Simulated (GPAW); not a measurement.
Records of electronic-structure calculations.

**1T-SbSBr monolayer: work function by functional and basis**

The cell holds 3 atoms: 1 Br, 1 Sb and 1 S. Its edges and angles: a = 3.987 Å, b = 3.987 Å, c = 17.312 Å, α = 90.0°, β = 90.0°, γ = 120.0°. Vacuum lies along c.

```
method                                                                              : GPAW, PAW setups; slab in vacuum (and 2 further levels or steps)
program                                                                             : GPAW 26.7.0
settings of one run                                                                 : mode pw, cutoff 400 eV, PBE, k mesh (9, 9), fermi-dirac smearing, smearing width 0.05 eV, nbands 160, dipole on, probe 4.8 Å, vac 7 Å
cost                                                                                : 9 runs, 4.4 min in all on 1 thread of AMD EPYC 9R45 (Zen 5), shared host (the runs of this entry)
notes                                                                               : The levels nearest the Fermi level on the mesh lie 1.36 eV apart, so the slab is gapped there: the smearing puts the Fermi level inside the gap, and from either face the ionisation energy is the work function plus 0.73 eV. Both are Kohn-Sham levels on the mesh, and semilocal gaps are too small, so the affinity tends to come out too large and the ionisation energy too small. Work functions of a gapped slab move with the place of the Fermi level in the gap; over the runs without a planted fault the highest filled level on the mesh lies 6.01 (lcao) to 6.56 eV (vdW-DF2) under the upper vacuum level. The relaxation of atoms and cell ran in a fully periodic cell without the dipole layer, so the atoms of this polar layer felt a small spurious field. The layer’s cell and atoms come from the relaxation; spin-orbit coupling and temperature are left out.
work function, upper and lower face (Fermi level placed in the gap by the smearing) : 5.413 and 5.521 eV
ionisation energy from the upper face (highest filled level on the mesh)            : 6.14 eV
electron affinity from the upper face (lowest empty Kohn-Sham level on the mesh)    : 4.78 eV
dipole along the normal                                                             : 0.00800 e Å
```

With plane waves and PBE the ionisation energy from the upper face is 6.14 eV and the Kohn-Sham electron affinity 4.78 eV. The two faces differ by 0.11 eV, the step that the slab's dipole makes (e p/(ε0 A) gives 0.11 eV), so the dipole layer is needed.

[Logs are printed without paths, hosts, clocks, repeated set-up lines and the standing remarks that a program may print on its own settings, such as how far it seeks lower states.]

[Hosts, paths, dates, database ids (printed as entryN), source tags and the programs' standing remarks are cut or masked in the printed files.]
